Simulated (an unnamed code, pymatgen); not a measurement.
# An unknown phase: cell and symmetry from its lines

Radiation: neutrons of λ = 1.5402 Å (absorption by B left out). One phase. Its formula is Al2Cr2B3. Its calculated density is 3.79 g/cm³.

Simulated with pymatgen: kinematic powder neutron diffraction, constant wavelength, bound coherent scattering lengths of natural elements, Lorentz factor 1/(sin² θ cos θ), nuclear scattering alone; no thermal factor. In this Laue class inequivalent planes fall at the same angle; a line is named by one strong member, which may differ between radiations. Listed are lines of intensity 1 or more between 0° and 80°.

```csv
2θ (°),d (Å),I
11.282,7.8349,2.5
22.674,3.9174,6.0
29.643,3.0104,38.2
30.381,2.9390,26.9
33.184,2.6969,9.6
34.300,2.6116,16.7
35.155,2.5500,2.5
39.998,2.2517,6.7
42.788,2.1111,1.3
46.303,1.9587,16.4
48.961,1.8584,55.7
52.135,1.7525,100.0
57.553,1.5997,6.7
58.873,1.5670,3.6
61.123,1.5146,10.8
61.544,1.5052,7.9
63.210,1.4695,3.2
63.226,1.4692,28.4
63.902,1.4552,35.1
67.674,1.3830,2.9
71.237,1.3223,2.5
72.263,1.3061,49.9
74.313,1.2750,29.9
75.475,1.2582,3.7
```

Find the lattice, the cell and the symmetry.

The lines index on hexagonal axes, where 1/d² = 4(h² + hk + k²)/(3a²) + l²/c². Least squares over the listed lines gives 4/(3a²) = 0.108532 and 1/c² = 0.001810 Å⁻².

| 2θ (°) | 1/d² obs | hkl | 1/d² calc |
| --- | --- | --- | --- |
| 11.282 | 0.01629 | 003 | 0.01629 |
| 22.674 | 0.06516 | 006 | 0.06516 |
| 29.643 | 0.11034 | 101 | 0.11034 |
| 30.381 | 0.11577 | 012 | 0.11577 |
| 33.184 | 0.13749 | 104 | 0.13749 |
| 34.300 | 0.14662 | 009 | 0.14662 |
| 35.155 | 0.15378 | 015 | 0.15378 |
| 39.998 | 0.19723 | 107 | 0.19723 |
| 42.788 | 0.22437 | 018 | 0.22438 |
| 46.303 | 0.26065 | 0 0 12 | 0.26065 |
| 48.961 | 0.28954 | 1 0 10 | 0.28954 |
| 52.135 | 0.32560 | 110 | 0.32560 |
| 57.553 | 0.39076 | 116 | 0.39076 |
| 58.873 | 0.40727 | 0 0 15 | 0.40726 |
| 61.123 | 0.43594 | 021 | 0.43594 |
| 61.544 | 0.44137 | 202 | 0.44137 |
| 63.210 | 0.46309 | 024 | 0.46309 |
| 63.226 | 0.46330 | 0 1 14 | 0.46330 |

(The table shows the first 18 lines; the rest index alike.) Cell: a = 3.5050 Å, c = 23.5046 Å; volume 250.1 Å³.

All indices obey -h+k+l=3n, so the lattice is rhombohedrally centred (R). The space group sets no further condition on zones or rows. Absences alone leave R3, R-3, R32, R3m and R-3m; intensities must choose among them.

Z = ρV/(1.6605 M) = 3.79 × 250.1/(1.6605 × 190.39) = 3.00, so Z = 3.

The structure behind the pattern is Al2Cr2B3 in R-3m (no. 166):

| site | atom | x | y | z |
| --- | --- | --- | --- | --- |
| 6c | Cr | 0 | 0 | 0.8757 |
| 6c | Al | 0 | 0 | 0.7042 |
| 3a | B | 0 | 0 | 0 |
| 6c | B | 0 | 0 | 0.7912 |

The structure is made up (other elements in a known structure type) and was relaxed with DFT (PBE) in that symmetry; it need not be stable.

Measured cost of the runs behind these results (Al2Cr2B3), all on 4 threads of Arm Neoverse V1, shared host:

| program | run | level | atoms | k-mesh | cutoff | wall time |
| --- | --- | --- | --- | --- | --- | --- |
| pymatgen | neutron powder pattern | – | – | – | – | 1.3 s |
| unnamed code | cell relaxation | PBE, spin-polarised | 7 | 10×10×10 | 420 eV | 90 s |

[Logs are printed without paths, hosts, clocks, repeated set-up lines and the standing remarks that a program may print on its own settings, such as how far it seeks lower states.]

[A formula made up here can match a known compound.]
